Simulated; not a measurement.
**KSrH3 (model cell, started as cubic perovskite with Sr in the octahedra): a soft mode frozen in**

Aim: this structure of KSrH3 (model cell, started as cubic perovskite with Sr in the octahedra) is to be tested for unstable modes, and one is followed downhill.

Program: an electronic-structure code. Level of theory: DFT PBEsol, scalar-relativistic, plane waves, PAW; PAW set soft_1. Results are calculated unless marked as measured.

The structure was built from a prototype and need not be the compound's stable phase.

### 1. The starting structure

The structure is cubic, space group Pm-3m (No. 221). Conventional cell: a = 4.721 Å, b = 4.721 Å, c = 4.721 Å, α = 90.00°, β = 90.00°, γ = 90.00°. K has 12 H at 3.34 Å nearest. Sr has 6 H at 2.36 Å nearest. Nearest to H lie 2 Sr at 2.36 Å. Farther neighbours are not listed.

Coordinates:

```cif
data_structure
_symmetry_space_group_name_H-M 'P 1'
_symmetry_Int_Tables_number 1
_cell_length_a 4.7212
_cell_length_b 4.7212
_cell_length_c 4.7212
_cell_angle_alpha 90.000
_cell_angle_beta 90.000
_cell_angle_gamma 90.000
_cell_volume 105.24
loop_
_atom_site_label
_atom_site_type_symbol
_atom_site_fract_x
_atom_site_fract_y
_atom_site_fract_z
_atom_site_occupancy
K1 K 0.00000 0.00000 0.00000 1
Sr2 Sr 0.50000 0.50000 0.50000 1
H3 H 0.50000 0.50000 0.00000 1
H4 H 0.50000 0.00000 0.50000 1
H5 H 0.00000 0.50000 0.50000 1
```

### 2. The dispersion

The cell comes from relaxations at this level that are not shown. Stability and thermal properties need the whole zone. Linear response on a 2×2×2 q mesh gives force constants as far as a supercell of that size would, and the tensors from the zone-centre run are typed in so that the long-range dipole term is interpolated apart.

Contents of input.yaml:

```yaml
crystal:
  lattice:
    - [4.7212170871, 0.0, 0.0]
    - [0.0, 4.7212170871, 0.0]
    - [0.0, 0.0, 4.7212170871]
  atoms:
    - { symbol: K, position: [0.0, 0.0, 0.0] }
    - { symbol: Sr, position: [0.5, 0.5, 0.5] }
    - { symbol: H, position: [0.5, 0.5, 0.0] }
    - { symbol: H, position: [0.5, 0.0, 0.5] }
    - { symbol: H, position: [0.0, 0.5, 0.5] }
kpoints:
  mp_grid: { grid: [4, 4, 4] }
hamiltonian:
  xc: pbesol
  pseudopotentials: { kind: paw, paw: { folder: soft_1 }, xc_functional: pbe }
scf:
  occupations: { method: fixed }
output:
  eigenvalues: true
phonons:
  method: dfpt
  qmesh: [2, 2, 2]
  temperatures: { t_max: 1000, t_step: 50 }
  qpath:
    path:
      - [[0.0, 0.0, 0.0], [0.0, 0.5, 0.0], [0.5, 0.5, 0.0], [0.0, 0.0, 0.0], [0.5, 0.5, 0.5], [0.0, 0.5, 0.0]]
      - [[0.5, 0.5, 0.5], [0.5, 0.5, 0.0]]
    npoints: 10
  non_analytic_term:
    high_frequency_dielectric_tensor: [[3.1492, 0.0, 0.0], [0.0, 3.1492, 0.0], [0.0, 0.0, 3.1492]]
    born_effective_charges:
      - { species: K, tensor: [[1.1875, 0.0, 0.0], [0.0, 1.1875, 0.0], [0.0, 0.0, 1.1875]] }
      - { species: Sr, tensor: [[1.7231, 0.0, 0.0], [0.0, 1.7231, 0.0], [0.0, 0.0, 1.7231]] }
      - { species: H, tensor: [[-0.9111, 0.0, 0.0], [0.0, -0.9111, 0.0], [0.0, 0.0, -1.0884]] }
      - { species: H, tensor: [[-0.9111, 0.0, 0.0], [0.0, -1.0884, 0.0], [0.0, 0.0, -0.9111]] }
      - { species: H, tensor: [[-1.0884, 0.0, 0.0], [0.0, -0.9111, 0.0], [0.0, 0.0, -0.9111]] }
    source: "zone-centre run at this cell"
```

Run with:

```console
> dft run input.yaml --threads 4 --pin off --max-ram 16384MiB --backend cpu --events-out ev --progress --plain --runs-dir out
```

Numbers of over 12 decimals in the logs are rounded to 6 here.

The log of the run:

```text
Engine: dft, aarch64-unknown-linux-gnu
Pseudopotentials: kind: paw
Pseudopotential: K, paw, valence charge 9, recommended cutoff 420 eV (normal), soft_1/K.paw
Pseudopotential: Sr, paw, valence charge 10, recommended cutoff 420 eV (normal), soft_1/Sr.paw
Pseudopotential: H, paw, valence charge 1, recommended cutoff 420 eV (normal), soft_1/H.paw
Functional definition: PBEsol
  exchange = pbesol_x
  correlation = pbesol_c
Crystal: 5 atoms, lattice volume = 105.235 Å³
Basis set: ecut = 420 eV, 2103 PW (Γ), exchange–correlation on 64×64×64 points (8 copies of the dense FFT grid, shifted against one another)
Bands: 16, of which v1, the nominal top of the filled ones, is band 11 counted from 1 (10 counted from 0)
Symmetry: 48 space group operations
k-points: 10 of 64
Non-local potential: K, projectors of the file, l = 0: 3, l = 1: 2, l = 2: 2
Non-local potential: Sr, projectors of the file, l = 0: 3, l = 1: 2, l = 2: 2
Non-local potential: H, projectors of the file, l = 0: 2, l = 1: 1
PAW form: soft (Blöchl's): semilocal exchange-correlation on the pseudo side does not see the compensation charge
PAW frozen core: K, regenerated for the run's functional, and the local potential with it (the file was generated under x = pbe(κ = 0.804, μ = 0.219515), c = pbe(β = 0.066725))
PAW frozen core: Sr, regenerated for the run's functional, and the local potential with it (the file was generated under x = pbe(κ = 0.804, μ = 0.219515), c = pbe(β = 0.066725))
PAW one-centre angular grid: K, 110 points (default); XC on 64 Gauss nodes
PAW one-centre angular grid: Sr, 110 points (default); XC on 64 Gauss nodes
PAW one-centre angular grid: H, 110 points (default); XC on 64 Gauss nodes
Initial density: superposition of atomic densities (chi_scale 0.1, normalization cell, long waves kept (reshape's long-wave potential 0.01 eV rms))
Initial wavefunctions: pseudopotential atomic-orbital guess
Functional: x = pbesol(κ = 0.804, μ = 0.123457), c = pbesol(β = 0.046)
SCF iter   1: F=—  HF=-5057.807194 eV  |F-HF|=—  |Δ(HF+E_count)|=         —  Δρ=4.70e-2  dr2=3.20e0  ethr=3.10e-3  ⟨swp⟩=6.1  Hψ=843  notcnv=0  defer=12
preconditioner: auto → Resta (q_TF=auto, 2.102 Å⁻¹)  ε∞=2.1  [insulator: Δε(μ)=3.623 eV  Ē_g=14.570 eV  n_scr=18 (ndim 8)  ℏωp=15.4 eV  f_vac=0.000  ε∞_Penn≈2.1]
SCF iter   2: F=—  HF=-5056.855991 eV  |F-HF|=—  |Δ(HF+E_count)|=   9.51e-1  Δρ=1.70e-2  dr2=5.70e-1  ethr=3.10e-3  ⟨swp⟩=2.4  Hψ=308  notcnv=0  defer=22
SCF iter   3: F=—  HF=-5056.696863 eV  |F-HF|=—  |Δ(HF+E_count)|=   1.59e-1  Δρ=3.71e-3  dr2=1.38e-2  ethr=2.59e-3  ⟨swp⟩=2.8  Hψ=229  notcnv=0  defer=23
SCF iter   4: F=—  HF=-5056.700433 eV  |F-HF|=—  |Δ(HF+E_count)|=   3.57e-3  Δρ=3.87e-4  dr2=3.09e-4  ethr=6.28e-5  ⟨swp⟩=3.4  Hψ=239  notcnv=0  defer=23
SCF iter   5: F=—  HF=-5056.700583 eV  |F-HF|=—  |Δ(HF+E_count)|=   1.50e-4  Δρ=9.76e-5  dr2=5.92e-6  ethr=1.41e-6  ⟨swp⟩=2.5  Hψ=271  notcnv=0  defer=24
SCF iter   6: F=—  HF=-5056.700587 eV  |F-HF|=—  |Δ(HF+E_count)|=   3.96e-6  Δρ=1.79e-5  dr2=2.52e-7  ethr=2.69e-8  ⟨swp⟩=2.1  Hψ=256  notcnv=0  defer=22
SCF iter   7: F=—  HF=-5056.700584 eV  |F-HF|=—  |Δ(HF+E_count)|=   2.96e-6  Δρ=1.92e-6  dr2=5.31e-9  ethr=1.15e-9  ⟨swp⟩=2.0  Hψ=254  notcnv=0  defer=19
SCF iter   8: F=—  HF=-5056.700584 eV  |F-HF|=—  |Δ(HF+E_count)|=   4.26e-9  Δρ=3.54e-7  dr2=1.36e-10  ethr=2.41e-11  ⟨swp⟩=2.2  Hψ=260  notcnv=0  defer=19
SCF iter   9: F=-5056.700584 eV  HF=-5056.700584 eV  |F-HF|=1.82e-12  |Δ(HF+E_count)|=  2.72e-10  Δρ=6.08e-8  dr2=3.84e-12  ethr=1.00e-12  ⟨swp⟩=15.8  Hψ=1411  notcnv=0
SCF 1 converged in 9 iterations: F = -5056.700584 eV  dr2 = 3.84e-12
  greatest PAW one-centre occupation: 0.987 electrons in one spin orbital (limit 2), on the Sr atom at site 1 (counted from 0), in its partial waves of l = 0
NSCF: frozen V_eff on 10 k-points
NSCF: frozen V_eff on 27 k-points
DFPT response loops at q = (0, 0, 0) (fractional): preconditioner auto → none (the input reference at scf.mixing.eps_inf says where Resta's filter doesn't serve); β = 0.50; Broyden in place of MSR1
NSCF: frozen V_eff on 54 k-points
DFPT response loops at q = (0, 0, -0.5) (fractional): preconditioner auto → Resta (q_TF=auto, 2.102 Å⁻¹)  ε∞=4.9 (no band partly filled); β = 1.00, the filter's whole step (`scf.mixing.beta` (0.50) is not read by the response loops at its default; to damp them type it under 1.00, their step now; it binds the ground state too); Broyden in place of MSR1
NSCF: frozen V_eff on 54 k-points
DFPT response loops at q = (0, -0.5, -0.5) (fractional): mixed as the last ones told, above
NSCF: frozen V_eff on 54 k-points
DFPT response loops at q = (-0.5, -0.5, -0.5) (fractional): mixed as the last ones told, above
SCF converged after 9 iterations
Free energy (F): -5056.700584 eV
Harris-Foulkes:  -5056.700584 eV  (|F-HF|=1.82e-12)
Internal energy: -5056.700584 eV  (E = F + TS)
E sigma→0 (E₀):  -5056.700584 eV
Fermi energy:    1.761709 eV
--- Per-component energies (eV) ---
  E_band       = -257.269241
  E_kinetic    = 525.715024
  E_local      = -1430.003140  (includes V_loc(G=0)·N_el)
  E_nonlocal   = 249.913890
  E_hartree    = 412.329186
  E_xc         = -332.909073
  E_vxc        = -352.562312  (∫ρ·V_xc dr)
  E_paw        = -3403.635335  (= ΣΔE_a)
  E_vpaw       = -74.988354  (= ΣTr[D̂ρ^β])
  E_aug_tail   = -0.002737  (compensation charges beyond the density's cutoff)
  E_ewald      = -1078.350632
  E_core_change = 0.242233  (= ΣΔE_core)
  E_smearing   = -0.000000  (= −TS)
  E_closure    = 0.000000  (closes the sum)
  Σ components = -5056.700584   (vs F -5056.700584, Δ=0.00e0)
--- Band table (eV; the first three rows and the last of 10) ---
  k-point 0: bands = [... 7 lower, -11.1509, -0.9675, 1.0192, 1.0192, 8.0876, 8.0876, 8.0876, 8.5434, ... 1 higher]
  k-point 1: bands = [... 7 lower, -11.1513, -0.5702, 1.1063, 1.1643, 7.0747, 7.5041, 7.5041, 7.8796, ... 1 higher]
  k-point 2: bands = [... 7 lower, -11.1517, -0.0571, 1.1933, 1.1997, 6.9701, 7.1325, 7.1325, 7.2774, ... 1 higher]
  k-point 9: bands = [... 7 lower, -11.1834, 1.7617, 1.7617, 1.7617, 5.2404, 5.2404, 5.2404, 7.7093, ... 1 higher]
--- Phonons (Γ-DFPT): 4 representative perturbations + reference (Σ response iterations 14) ---
  ASR residual: 1.878e-4 → 0.000e0 eV/Å²; symmetrization residual: 3.652e-7 eV/Å²
  ASR residual per site (eV/Å²): 5.03e-5 1.88e-4 1.94e-5 1.94e-5 1.94e-5
  Γ frequencies (cm⁻¹): -178.36 -178.36 -178.36 -116.24 -116.24 -116.24 0.00 0.00 0.00 218.03 218.03 218.03 1148.75 1148.75 1148.75
--- Phonons (arbitrary-q DFPT): 4 irreducible q on the 2×2×2 mesh ---
  q = [0.0000, 0.0000, 0.0000] (star 1, of the zone-centre solve; hermiticity 1.29e-7, symmetrization 2.06e-13): -178.36 -178.36 -178.36 -116.24 -116.24 -116.24 -0.00 -0.00 -0.00 218.03 218.03 218.03 1148.75 1148.75 1148.75
  q = [0.0000, 0.0000, -0.5000] (star 3, 9 solved perturbations in 216 linear systems a pass and spin channel, the states on 27 of 64 k-point pairs; hermiticity 1.06e-7, symmetrization 2.22e-9): -109.31 -109.31 -55.65 -55.65 95.81 116.67 123.08 123.08 159.26 240.98 240.98 549.14 1147.81 1147.81 1264.10
  q = [0.0000, -0.5000, -0.5000] (star 3, 9 solved perturbations in 216 linear systems a pass and spin channel, the states on 27 of 64 k-point pairs; hermiticity 1.34e-7, symmetrization 3.09e-9): -345.46 -96.86 -96.86 41.36 72.85 115.37 115.37 234.88 234.88 340.08 340.08 575.87 1146.85 1189.42 1287.19
  q = [-0.5000, -0.5000, -0.5000] (star 1, 4 solved perturbations in 81 linear systems a pass and spin channel, the states on 27 of 64 k-point pairs; hermiticity 7.64e-8, symmetrization 1.84e-9): -353.77 -353.77 -353.77 -52.01 -52.01 -52.01 140.52 140.52 140.52 528.93 528.93 528.93 1188.88 1188.88 1303.22
  sum rule: each row above includes the acoustic sum rule's correction from the zone centre's row sums; it moved no ω² by more than (2.29 cm⁻¹)²
  mesh force constants: q→R imaginary residual 8.07e-18; ASR residual 1.878e-4 → 0.000e0 eV/Å²; symmetrization residual 3.553e-15 eV/Å²
  interpolated dispersion: 63 rows × 15 modes
  density of states and harmonic sums: on the 14×14×14 q-mesh, interpolated from the force constants of a 2×2×2 supercell (with the dipole–dipole term of supplied tensors)
  largest difference from the sums on the solved wave vectors: F 4.00e-2 eV, S 6.19e-5 and C_V 3.22e-5 eV/K
  zero-point energy: 0.328098 eV/cell   skipped modes (ω ≤ 0): 564, of them read as no rigid motion or as one in doubt: 561 (4.667e0 modes/cell left out, lowest -353.77 cm⁻¹)   left out of the sums: 3.11e-1 of the cell's modes: C_V's classical limit lies that fraction below 3 k_B per atom; for a crystal, a wire or a layer, F and S can be off by more, and a phonons.interpolated_qmesh denser along its periods is the remedy for the sampling
```

The job ended after 28 s (4 threads of Arm Neoverse V1, shared host; peak memory 0.52 GiB; 1.7 min of CPU time).

A gap read on the k-mesh alone can miss the band edges.

Numbers from this step:

```
gap on the k-mesh                                       : 2.524 eV
volume per atom                                         : 21.05 Å³
sum-rule residual before enforcement                    : 1.88e-4 eV/Å²
lowest frequency on the path                            : -353.8 cm⁻¹
point group                                             : m-3m
highest frequency on the path or at a solved wavevector : 1303 cm⁻¹
highest optical mode at the zone centre (no LO-TO term) : 1149 cm⁻¹
lowest optical zone-centre mode                         : -178.4 cm⁻¹
lowest mode on the q mesh (acoustic modes at Γ apart)   : -353.8 cm⁻¹
```

Frequencies (cm⁻¹) solved at each irreducible wavevector; negative means imaginary. Frequencies by wavevector, by row:

```csv
q in reciprocal lattice units,star,mode 1,mode 2,mode 3,mode 4,mode 13,mode 14,mode 15
0 0 0,1,-178.4,-178.4,-178.4,-116.2,1149,1149,1149
0 0 -0.5,3,-109.3,-109.3,-55.6,-55.6,1148,1148,1264
0 -0.5 -0.5,3,-345.5,-96.9,-96.9,41.4,1147,1189,1287
-0.5 -0.5 -0.5,1,-353.8,-353.8,-353.8,-52,1189,1189,1303
```

Interpolated from a 2×2×2 q mesh, with the LO-TO term (at Γ the limit along the path; where Γ stands inside the path, tables give the limit on arrival). The phonon branches at the labelled points (cm⁻¹):

```csv
point,branch 1,branch 2,branch 3,branch 4,branch 12,branch 13,branch 14,branch 15
Γ,-178,-178,-178,-116,514,1149,1149,1229
halfway,-130,-130,-80,-80,532,1148,1148,1246
X,-109,-109,-56,-56,549,1148,1148,1264
halfway,-266,-93,-70,-27,564,1147,1174,1271
M,-346,-97,-97,41,576,1147,1189,1287
halfway,-234,-100,-70,-44,549,1148,1168,1253
Γ,-178,-178,-178,-116,514,1149,1149,1229
halfway,-247,-215,-215,-42,546,1168,1168,1260
R,-354,-354,-354,-52,529,1189,1189,1303
halfway,-278,-251,-223,-47,553,1169,1177,1278
X,-109,-109,-56,-56,549,1148,1148,1264
jump to R,-354,-354,-354,-52,529,1189,1189,1303
halfway,-350,-267,-267,-48,552,1172,1189,1292
M,-346,-97,-97,41,576,1147,1189,1287
```

Symmetry leaves 4 wavevectors to solve. The lowest mode among them, the acoustic zeros apart, lies at q = (-0.5, -0.5, -0.5) and is imaginary, 353.8i cm⁻¹, so the energy falls along it.

### 3. The mode frozen in, largest atomic shift 0 Å

The mode followed lies at q = (0, -0.5, -0.5) with frequency 345.5i cm⁻¹, one of the unstable modes though not the softest. At small amplitude the distorted cell has space group no. 127 by a symmetry search on the positions. The undistorted cell that holds it gives the zero of energy on the same k mesh.

System of this step: KSrH3 (model cell, started as cubic perovskite with Sr in the octahedra). The structure is cubic, space group Pm-3m (No. 221). The conventional cell has a = 4.721 Å, b = 4.721 Å, c = 4.721 Å, α = 90.00°, β = 90.00°, γ = 90.00°. K has 12 H at 3.34 Å nearest. Sr has 6 H at 2.36 Å nearest. Nearest to H lie 2 Sr at 2.36 Å. Nearest to H lie 2 Sr at 2.36 Å. Farther neighbours are not listed.

Contents of input.yaml:

```yaml
crystal:
  lattice:
    - [-4.7212170871, 0.0, 0.0]
    - [0.0, -4.7212170871, -4.7212170871]
    - [0.0, -4.7212170871, 4.7212170871]
  atoms:
    - { symbol: K, position: [0.0, 0.5, 0.5] }
    - { symbol: K, position: [0.0, 1.0, 0.0] }
    - { symbol: Sr, position: [0.5, 0.0, 0.5] }
    - { symbol: Sr, position: [0.5, 0.5, 0.0] }
    - { symbol: H, position: [0.5, 0.75, 0.75] }
    - { symbol: H, position: [0.5, 0.25, 0.25] }
    - { symbol: H, position: [0.5, 0.75, 0.25] }
    - { symbol: H, position: [0.5, 0.25, 0.75] }
    - { symbol: H, position: [0.0, 0.0, 0.5] }
    - { symbol: H, position: [0.0, 0.5, 0.0] }
kpoints:
  mp_grid: { grid: [4, 4, 4] }
hamiltonian:
  xc: pbesol
  pseudopotentials: { kind: paw, paw: { folder: soft_1 }, xc_functional: pbe }
scf:
  occupations: { method: gaussian, width: 0.02 }
output:
  forces: true
  stress: true
  eigenvalues: true
```

The log of the run:

```text
[...]
Crystal: 10 atoms, lattice volume = 210.471 Å³
Basis set: ecut = 420 eV, 4151 PW (Γ), exchange–correlation on 64×90×90 points (8 copies of the dense FFT grid, shifted against one another)
Bands: 32, of which v1, the nominal top of the filled ones, is band 22 counted from 1 (21 counted from 0)
Symmetry: 32 space group operations
[...]
k-points: 18 of 64
[...]
k-point 0: bands = [... 18 lower, 1.0194, 1.0197, 1.6851, 1.6851, 4.2855, 6.6922, 6.6922, 7.6729, ... 4 higher]
  k-point 1: bands = [... 18 lower, 1.0785, 1.1078, 1.4407, 1.5763, 4.7211, 6.8420, 6.8718, 7.0912, ... 4 higher]
  k-point 2: bands = [... 18 lower, 1.2089, 1.2089, 1.3317, 1.3317, 5.7264, 5.7264, 7.2583, 7.2583, ... 4 higher]
  k-point 17: bands = [... 18 lower, 1.6847, 1.6847, 1.6851, 1.6851, 4.2854, 4.2854, 6.6922, 6.6922, ... 4 higher]
[key lines of the parts left out:]
SCF converged after 7 iterations
Free energy (F): -10113.401576 eV
Fermi energy:    3.023747 eV
P = ⅓ Tr σ = -0.0078 GPa (-0.078 kbar)
```

The job ended after 2.2 s (4 threads; peak memory 0.52 GiB; 8.3 s of CPU time).

Numbers from this step:

```yaml
pressure: -0.007849 GPa
gap_on_the_k_mesh: 2.523 eV
energy_from_the_undistorted_cell: 0 meV/atom
```

At this level the gap is 2.52 eV on the k-mesh of the self-consistent run, which can miss the band edges.

### 4. The mode frozen in, largest atomic shift 0.6 Å

The atoms are moved along the unstable eigenvector, the largest shift by 0.6 Å, with the cell fixed.

input.yaml, the sections that differ from step 3:

```yaml
crystal:
  lattice:
    - [-4.7212170871, 0.0, 0.0]
    - [0.0, -4.7212170871, -4.7212170871]
    - [0.0, -4.7212170871, 4.7212170871]
  atoms:
    - { symbol: K, position: [0.0, 0.5, 0.5] }
    - { symbol: K, position: [0.0, 1.0, 0.0] }
    - { symbol: Sr, position: [0.5, 0.0, 0.5] }
    - { symbol: Sr, position: [0.5, 0.5, 0.0] }
    - { symbol: H, position: [0.5, 0.686457063, 0.686457063] }
    - { symbol: H, position: [0.5, 0.313542937, 0.313542937] }
    - { symbol: H, position: [0.5, 0.813542937, 0.186457063] }
    - { symbol: H, position: [0.5, 0.186457063, 0.813542937] }
    - { symbol: H, position: [0.0, 0.0, 0.5] }
    - { symbol: H, position: [0.0, 0.5, 0.0] }
# kpoints, hamiltonian, scf, output: as in step 3
```

The log of the run:

```text
[...]
Crystal: 10 atoms, lattice volume = 210.471 Å³
Basis set: ecut = 420 eV, 4151 PW (Γ), exchange–correlation on 64×90×90 points (8 copies of the dense FFT grid, shifted against one another)
Bands: 32, of which v1, the nominal top of the filled ones, is band 22 counted from 1 (21 counted from 0)
Symmetry: 16 space group operations
[...]
k-points: 18 of 64
[...]
k-point 0: bands = [... 18 lower, 0.8818, 0.9319, 1.7691, 1.7691, 4.5947, 6.6775, 6.6775, 7.6084, ... 5 higher]
  k-point 1: bands = [... 18 lower, 0.9484, 0.9845, 1.5565, 1.6588, 4.9695, 6.8170, 6.8225, 6.8534, ... 5 higher]
  k-point 2: bands = [... 18 lower, 1.0509, 1.0509, 1.4589, 1.4589, 5.7906, 5.7906, 7.2108, 7.2108, ... 5 higher]
  k-point 17: bands = [... 18 lower, 1.5446, 1.5446, 1.6009, 1.6009, 4.2848, 4.2848, 6.2357, 6.2357, ... 5 higher]
[key lines of the parts left out:]
SCF converged after 7 iterations
Free energy (F): -10113.571602 eV
Fermi energy:    3.031231 eV
P = ⅓ Tr σ = -0.5485 GPa (-5.485 kbar)
```

The job ended after 2.3 s (4 threads; peak memory 0.53 GiB; 8.5 s of CPU time).

Numbers from this step:

```yaml
pressure: -0.5485 GPa
gap_on_the_k_mesh: 2.507 eV
energy_from_the_undistorted_cell: -17.00 meV/atom
```

The energy, extrapolated to zero smearing, is -17.00 meV/atom against the undistorted cell.

The run ends at a pressure of -0.55 GPa, with forces up to 0.031 eV/Å.

### 5. Energy along the mode, all amplitudes (two of the runs are shown above)

An imaginary frequency means negative curvature, so the energy should fall and then rise again as anharmonic terms take over.

Numbers from this step:

- depth at the lowest point sampled: 17.00 meV/atom
- largest atomic shift at that point: 0.6 Å

The energy from the parent by largest atomic shift:

```csv
largest atomic shift (Å),energy from the parent (meV/atom)
0.000,0
0.040,-0.141
0.080,-0.561
0.140,-1.69
0.220,-3.99
0.320,-7.76
0.450,-13.0
0.600,-17.0
```

Displacement at unit largest shift by atom:

```csv
atom,x (Å),y (Å),z (Å),size
K1,0.00,0.00,0.00,0.00
K2,0.00,0.00,0.00,0.00
Sr3,0.00,0.00,0.00,0.00
Sr4,0.00,0.00,0.00,0.00
H5,0.00,1.00,0.00,1.00
H6,0.00,-1.00,0.00,1.00
H7,0.00,0.00,-1.00,1.00
H8,0.00,0.00,1.00,1.00
H9,0.00,0.00,0.00,0.00
H10,0.00,0.00,0.00,0.00
```

The lowest of the steps tried is the last one, at 0.6 Å, 17.0 meV/atom below the parent; the bottom of the well need not coincide with a step.

(Part 1 of 3 ends here.)

[Logs are printed without paths, hosts, clocks, repeated set-up lines and the standing remarks that a program may print on its own settings, such as how far it seeks lower states.]

[Hosts, paths, dates, database ids (printed as entryN), source tags and the programs' standing remarks are cut or masked in the printed files.]
